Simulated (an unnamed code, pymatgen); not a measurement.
**Powder pattern of Ta₂Te₂S**

Space group R-3m (no. 166), a = 3.8002 Å, c = 29.9343 Å.

```
site  atom    x    y       z
  6c    Ta  2/3  1/3  0.7052
  6c    Te    0    0  0.7670
  3a     S    0    0       0
```

A made-up structure: cell and coordinates come from a PBE relaxation of a made-up starting structure.

Predict the lines for neutrons of λ = 2.52 Å, 0° to 80° (lines of intensity 1 or more), with no thermal factor.

| 2θ (°) | d (Å) | I | hkl |
| --- | --- | --- | --- |
| 14.509 | 9.9781 | 73.5 | 003 |
| 29.257 | 4.9891 | 4.9 | 006 |
| 44.522 | 3.3260 | 1.9 | 009 |
| 45.308 | 3.2713 | 8.5 | 101 |
| 46.158 | 3.2143 | 22.2 | 012 |
| 51.811 | 2.8840 | 68.7 | 015 |
| 57.777 | 2.6081 | 48.4 | 107 |
| 60.677 | 2.4945 | 3.1 | 0 0 12 |
| 61.311 | 2.4712 | 100.0 | 018 |
| 69.360 | 2.2144 | 4.3 | 1 0 10 |
| 73.854 | 2.0972 | 1.9 | 0 1 11 |
| 78.304 | 1.9956 | 18.1 | 0 0 15 |

The strongest lines are 018 at 61.31°, 003 at 14.51° and 015 at 51.81°. These are simulated lines (pymatgen; kinematic powder neutron diffraction, constant wavelength, bound coherent scattering lengths of natural elements, Lorentz factor 1/(sin² θ cos θ), nuclear scattering alone). In this Laue class inequivalent planes fall at the same angle; a line is named by one strong member, which may differ between radiations.

Intensity goes as |F|² × multiplicity × Lorentz factor, with F = Σ b exp(−B s²) × Σ exp 2πi(hx + ky + lz) over the elements, s = sin θ/λ (b in fm):

| hkl | s (Å⁻¹) | Ta: b·T × phase sum | Te: b·T × phase sum | S: b·T × phase sum | abs F | m | L | I |
| --- | --- | --- | --- | --- | --- | --- | --- | --- |
| 018 | 0.202 | 6.91 × (5.93) | 5.80 × (3.95) | 2.85 × (3.00) | 72.4 | 6 | 4.5 | 100.0 |
| 107 | 0.192 | 6.91 × (-4.78) | 5.80 × (-4.07) | 2.85 × (3.00) | 48.1 | 6 | 4.9 | 48.4 |
| 015 | 0.173 | 6.91 × (3.81) | 5.80 × (3.05) | 2.85 × (3.00) | 52.5 | 6 | 5.8 | 68.7 |

For 018, |F| is 85 % of what all atoms in phase would give; for 107 it is 57 %.

What the underlying runs cost (Ta2Te2S), all on 4 threads of Arm Neoverse V2, shared host:

| program | run | level | atoms | k-mesh | cutoff | wall time |
| --- | --- | --- | --- | --- | --- | --- |
| pymatgen | neutron powder pattern | – | – | – | – | 1.4 s |
| unnamed code | cell relaxation | PBE | 5 | 8×8×8 | 420 eV | 39 s |

[Logs are printed without paths, hosts, clocks, repeated set-up lines and the standing remarks that a program may print on its own settings, such as how far it seeks lower states.]

[A formula made up here can match a known compound.]
